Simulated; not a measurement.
**Ga2AsP (zincblende [001] superlattice) (P-4m2): the gap up the ladder of methods**

What gap does each level of theory give for Ga2AsP (zincblende [001] superlattice) (P-4m2), and in what time?

Calculated with an electronic-structure code; density functionals, hybrids and G0W0, plane waves, PAW.

Report form: the programs' logs are mostly left out.

The structure was built from a prototype and need not be the compound's stable phase.

### Step 1. Starting point

It takes space group P-4m2 (No. 115, tetragonal). Conventional cell: a = 3.926 Å, b = 3.926 Å, c = 11.077 Å, α = 90.00°, β = 90.00°, γ = 90.00°. Ga has 2 P at 2.37 Å and 2 As at 2.43 Å nearest. Nearest to As lie 4 Ga at 2.43 Å. Nearest to Ga lie 4 As at 2.43 Å. P has 4 Ga at 2.37 Å nearest. Nearest to Ga lie 4 P at 2.37 Å. It derives from GaAs. Farther neighbours are not listed.

The structure was relaxed with PBEsol. The runs that relaxed it are not among those shown.

The logs state that the PAW files were generated under PBE.

### Step 2. PBEsol on the 6×6×2 mesh

Levels along a band path and on the mesh show where this functional puts the band edges.

This step: DFT, PBEsol, plane waves, PAW; PAW set soft_1.

input.yaml

```yaml
crystal:
  lattice:
    - [3.9259473074, 0.0, 0.0]
    - [0.0, 3.9259473074, 0.0]
    - [0.0, 0.0, 11.0769864183]
  atoms:
    - { symbol: Ga, position: [0.0, 0.0, 0.0602152032] }
    - { symbol: As, position: [0.5, 0.0, 0.1898820111] }
    - { symbol: Ga, position: [0.5, 0.5, 0.3193599712] }
    - { symbol: As, position: [0.0, 0.5, 0.4488379313] }
    - { symbol: Ga, position: [0.0, 0.0, 0.5785047392] }
    - { symbol: P, position: [0.5, 0.0, 0.6988655742] }
    - { symbol: Ga, position: [0.5, 0.5, 0.8193599712] }
    - { symbol: P, position: [0.0, 0.5, 0.9398543682] }
kpoints:
  mp_grid: { grid: [6, 6, 2] }
  band_path:
    path:
      - [[0.0, 0.0, 0.0], [0.0, 0.5, 0.0], [0.5, 0.5, 0.0], [0.0, 0.0, 0.0], [0.0, 0.0, 0.5], [0.0, 0.5, 0.5], [0.5, 0.5, 0.5], [0.0, 0.0, 0.5]]
      - [[0.0, 0.5, 0.0], [0.0, 0.5, 0.5]]
      - [[0.5, 0.5, 0.0], [0.5, 0.5, 0.5]]
    npoints: 10
hamiltonian:
  xc: pbesol
  pseudopotentials: { kind: paw, paw: { folder: soft_1 }, xc_functional: pbe }
scf:
  occupations: { method: fermi_dirac, width: 0.02 }
  n_extra_bands: 6
output:
  eigenvalues: true
  forces: true
  stress: true
  write_density: true
  write_potential: true
  elf: true
  volumetric_format: npy
```

Run with:

```bash
$ dft run input.yaml --threads 8 --pin off --max-ram 17510MiB --backend cpu --events-out ev --progress --plain --runs-dir out
```

Wall time 8.7 s (8 threads of Arm Neoverse V2, shared host); peak memory 1 GiB; 67 s of CPU time.

Numbers from this step:

```yaml
pressure: -6.69e-5 GPa
filled_bands: 46
gap: 1.050 eV
valence_top_at: Γ
conduction_bottom_at: Γ
least_direct_gap: 1.050 eV
```

Over mesh and path the gap is 1.050 eV, direct, at k = Γ.

### Step 3. PBEsol+SOC on the 6×6×2 mesh

This run has two-component orbitals with spin-orbit coupling.

This step: DFT, PBEsol with spin-orbit coupling, plane waves, PAW; PAW set soft_1.

input.yaml

```yaml
crystal:
  lattice:
    - [3.9259473074, 0.0, 0.0]
    - [0.0, 3.9259473074, 0.0]
    - [0.0, 0.0, 11.0769864183]
  atoms:
    - { symbol: Ga, position: [0.0, 0.0, 0.0602152032] }
    - { symbol: As, position: [0.5, 0.0, 0.1898820111] }
    - { symbol: Ga, position: [0.5, 0.5, 0.3193599712] }
    - { symbol: As, position: [0.0, 0.5, 0.4488379313] }
    - { symbol: Ga, position: [0.0, 0.0, 0.5785047392] }
    - { symbol: P, position: [0.5, 0.0, 0.6988655742] }
    - { symbol: Ga, position: [0.5, 0.5, 0.8193599712] }
    - { symbol: P, position: [0.0, 0.5, 0.9398543682] }
kpoints:
  mp_grid: { grid: [6, 6, 2] }
  band_path:
    path:
      - [0.0, 0.0, 0.0]
      - [0.0, 0.5, 0.0]
      - [0.5, 0.5, 0.0]
      - [0.0, 0.0, 0.5]
      - [0.0, 0.5, 0.5]
      - [0.5, 0.5, 0.5]
    npoints: 1
hamiltonian:
  xc: pbesol
  pseudopotentials: { kind: paw_fr, paw: { folder: soft_1 }, xc_functional: pbe }
scf:
  occupations: { method: fermi_dirac, width: 0.02 }
  n_extra_bands: 12
magnetization:
  noncollinear: true
  spin_orbit: true
output:
  eigenvalues: true
  forces: true
  stress: true
```

Elapsed: 23 s, on 8 threads; peak memory 3 GiB; 3 min of CPU time.

Numbers from this step:

```
pressure             : -0.01335 GPa
gap                  : 0.9717 eV
valence top at       : Γ
conduction bottom at : Γ
least direct gap     : 0.9717 eV
```

Over mesh and listed points the gap is 0.972 eV, direct, at k = Γ. PBEsol+SOC against PBEsol: 0.972 − 1.050 = −0.078 eV, with the same mesh, set of files (read in its fully relativistic form for the spin-orbit run) and cutoff, and both edges at the same k points. The spin-orbit run sees mesh and listed points alone, so its gap is an upper bound: the coupling can move an edge off these points, the more so as this crystal has no centre of inversion, and the change over the zone, its sign included where it is small, is not known.

### Step 4. HSE06 on the 4×4×2 mesh

HSE06 mixes in a quarter of exact exchange at short range.

This step: DFT, HSE06, plane waves, PAW; PAW set soft_1.

Edit input.yaml of step 3 so:

```diff
@@ -15,3 +15,3 @@
 kpoints:
-  mp_grid: { grid: [6, 6, 2] }
+  mp_grid: { grid: [4, 4, 2] }
   band_path:
@@ -26,13 +26,8 @@
 hamiltonian:
-  xc: pbesol
-  pseudopotentials: { kind: paw_fr, paw: { folder: soft_1 }, xc_functional: pbe }
+  xc: hse06
+  pseudopotentials: { kind: paw, paw: { folder: soft_1 } }
 scf:
-  occupations: { method: fermi_dirac, width: 0.02 }
-  n_extra_bands: 12
-magnetization:
-  noncollinear: true
-  spin_orbit: true
+  occupations: { method: fixed }
+  n_extra_bands: 6
 output:
   eigenvalues: true
-  forces: true
-  stress: true
```

Wall time 49 s (8 threads); peak memory 3 GiB.

Numbers from this step:

```
gap                     : 2.062 eV
valence top at          : Γ
conduction bottom at    : Z
least direct gap        : 2.065 eV
exact-exchange fraction : 0.25
```

Over mesh and listed points the gap is 2.062 eV, from k = Γ to k = (0.000, 0.000, 0.500). The least direct gap found is 2.065 eV, at k = Γ. HSE06 against PBEsol: 2.062 − 1.050 = +1.012 eV. The runs also differ in mesh (6×6×2 and 4×4×2), and the conduction bottom lies at another k point, so how much of this comes from the functional alone is not known.

### Step 5. G0W0@PBEsol, 4×4×2 mesh, 331 empty bands, screening to 90 eV, PAW set soft_1 files

G0W0 replaces the xc potential by a self-energy built once from the orbitals of the start. Levels are corrected in the window of bands that the input names, at points of the mesh.

This step: G0W0 on PBEsol, plane waves, PAW; PAW set soft_1.

Edit input.yaml of step 4 so:

```diff
@@ -16,18 +16,12 @@
   mp_grid: { grid: [4, 4, 2] }
-  band_path:
-    path:
-      - [0.0, 0.0, 0.0]
-      - [0.0, 0.5, 0.0]
-      - [0.5, 0.5, 0.0]
-      - [0.0, 0.0, 0.5]
-      - [0.0, 0.5, 0.5]
-      - [0.5, 0.5, 0.5]
-    npoints: 1
 hamiltonian:
-  xc: hse06
-  pseudopotentials: { kind: paw, paw: { folder: soft_1 } }
+  xc: pbesol
+  pseudopotentials: { kind: paw, paw: { folder: soft_1 }, xc_functional: pbe }
 scf:
   occupations: { method: fixed }
-  n_extra_bands: 6
-output:
-  eigenvalues: true
+gw:
+  n_empty_bands: 331
+  ecut_chi: 90.0
+  qp_bands: [v2, c2]
+  qp_kpoints: band_edges
+  screening: { model: contour_deformation }
```

Wall time 98 s (8 threads); peak memory 4 GiB; 12 min of CPU time.

Numbers from this step:

| Item | Value |
| --- | --- |
| bands summed | 377 |
| RPA ε∞ on this mesh (eigenvalues) | 18.85, 22.39, 22.39 |
| plane waves in the screening matrix | 325 |
| G0W0 gap over the corrected points | 1.799 eV |
| k of the valence top | 0, 0, 0 |
| k of the conduction bottom | 0, 0, 0 |
| starting gap on the mesh | 1.044 eV |
| Z at the valence top | 0.7623 |
| Z at the conduction bottom | 0.7813 |
| least direct G0W0 gap over the corrected points | 1.799 eV |

Over 8 of 12 irreducible mesh points the G0W0 gap is 1.799 eV, direct, at k = Γ. The PBEsol gap of this run on the mesh is 1.044 eV. Other states bound it: the two that bound the G0W0 gap lie 1.338 eV apart in PBEsol, so state for state the correction is 1.799 − 1.338 = +0.461 eV, while gap against gap it is 1.799 − 1.044 = +0.755 eV.

### Step 6. All levels together

Each gap is the least one over the points named; times are wall times on shared hosts, not benchmarks. A G0W0 time includes the run's own self-consistent start. Runs with listed points see these and the mesh alone, so an edge that moves elsewhere is missed. Rows marked * are further runs, not shown as steps, whose inputs differ from the G0W0 step on the same start in the columns given; solver thresholds can differ too.

```
       level   mesh       files, cutoff  bands summed, screening                           points  gap (eV)  valence top      conduction bottom  least direct gap (eV)   time
      PBEsol  6×6×2  soft_1 PAW, 420 eV                        -                    mesh and path     1.050            Γ                      Γ                  1.050  8.7 s
  PBEsol+SOC  6×6×2  soft_1 PAW, 420 eV                        -           mesh and listed points     0.972            Γ                      Γ                  0.972   23 s
       HSE06  4×4×2  soft_1 PAW, 420 eV                        -           mesh and listed points     2.062            Γ  (0.000, 0.000, 0.500)                  2.065   49 s
G0W0@PBEsol*  4×4×2  soft_1 PAW, 420 eV               129, 36 eV  8 of 12 irreducible mesh points     1.550            Γ                      Γ                  1.550   19 s
 G0W0@PBEsol  4×4×2  soft_1 PAW, 420 eV               377, 90 eV  8 of 12 irreducible mesh points     1.799            Γ                      Γ                  1.799   98 s
```

### Step 7. Results

| Property | Result |
| --- | --- |
| PBEsol, over mesh and path | 1.050 eV |
| PBEsol+SOC, over mesh and listed points | 0.972 eV |
| HSE06, over mesh and listed points | 2.062 eV |
| G0W0@PBEsol (377 bands, 4×4×2), over 8 of 12 irreducible mesh points | 1.799 eV |
| known limits | finite bands, screening cutoff and k mesh; no spin-orbit coupling in G0W0; d shells not analysed; screening cutoff under 40 eV in some runs |

What this shows: The rows run from 0.972 eV (PBEsol+SOC) to 2.062 eV (HSE06). They differ in mesh, bands and screening cutoff of G0W0 and the points over which the gap was sought as well as in level, so only pairs that share these are like for like. PBEsol+SOC against PBEsol: 0.972 − 1.050 = −0.078 eV, with the same mesh, set of files (read in its fully relativistic form for the spin-orbit run) and cutoff, and both edges at the same k points. The spin-orbit run sees mesh and listed points alone, so its gap is an upper bound: the coupling can move an edge off these points, the more so as this crystal has no centre of inversion, and the change over the zone, its sign included where it is small, is not known. G0W0@PBEsol (377 bands, 4×4×2) moves the gap of its own start on the mesh by 1.799 − 1.044 = +0.755 eV, with other states at the edges (they lie 1.338 eV apart at the start). Both edges that PBEsol shows over mesh and path lie at k points where levels were corrected. Levels at other points were not corrected, so a lower G0W0 gap elsewhere in the zone is not ruled out. What spin-orbit coupling does to the G0W0 levels was not computed, so no sum with the G0W0 gap is formed. For G0W0@PBEsol: from 129 bands and 36 eV to 377 bands and 90 eV the gap moves by 1.799 − 1.550 = +0.249 eV; bands and screening cutoff rise together, so their parts are not told apart. Two runs can't test a law of convergence, so the limit is not known. The G0W0 runs are scalar-relativistic. One-shot GW is known to converge slowly in bands for compounds with shallow d shells. The cell holds Ga; the filling of the d shell and its place against the gap were not analysed here. No pair of G0W0 runs that differ in the mesh alone is shown (4×4×2 is a supercell whose nearest images lie 16 Å apart), so the error from the mesh is not known here. G0W0 is shown with one set of atomic data (soft_1 PAW), so the error from the files is not known here. A screening cutoff under 40 eV is crude: G0W0@PBEsol with 129 bands at 36 eV.

[Paths, hosts, dates, memory and timing lines, banners, echoed tables and standing remarks are left out of the program output.]

[Logs are printed without paths, hosts, clocks, repeated set-up lines and the standing remarks that a program may print on its own settings, such as how far it seeks lower states.]

[Runs of the session that timed out or met a known fault of the program may be left out.]

[Cells called generated may have been cut or substituted from an entry of the Crystallography Open Database or the Materials Project.]

[Hosts, paths, dates, database ids (printed as entryN), source tags and the programs' standing remarks are cut or masked in the printed files.]

[Where an RPA ε∞ is given, it is that of the G0W0 mesh and is not shown converged in it. Names of k-points follow the symmetry that the program found, which can be lower than the space group named. Band edges on a path are those of the sampled points; other points can move an edge, and change direct to indirect where valleys lie close.]

[Hybrid gaps are those of their k-mesh and are not shown converged in it.]
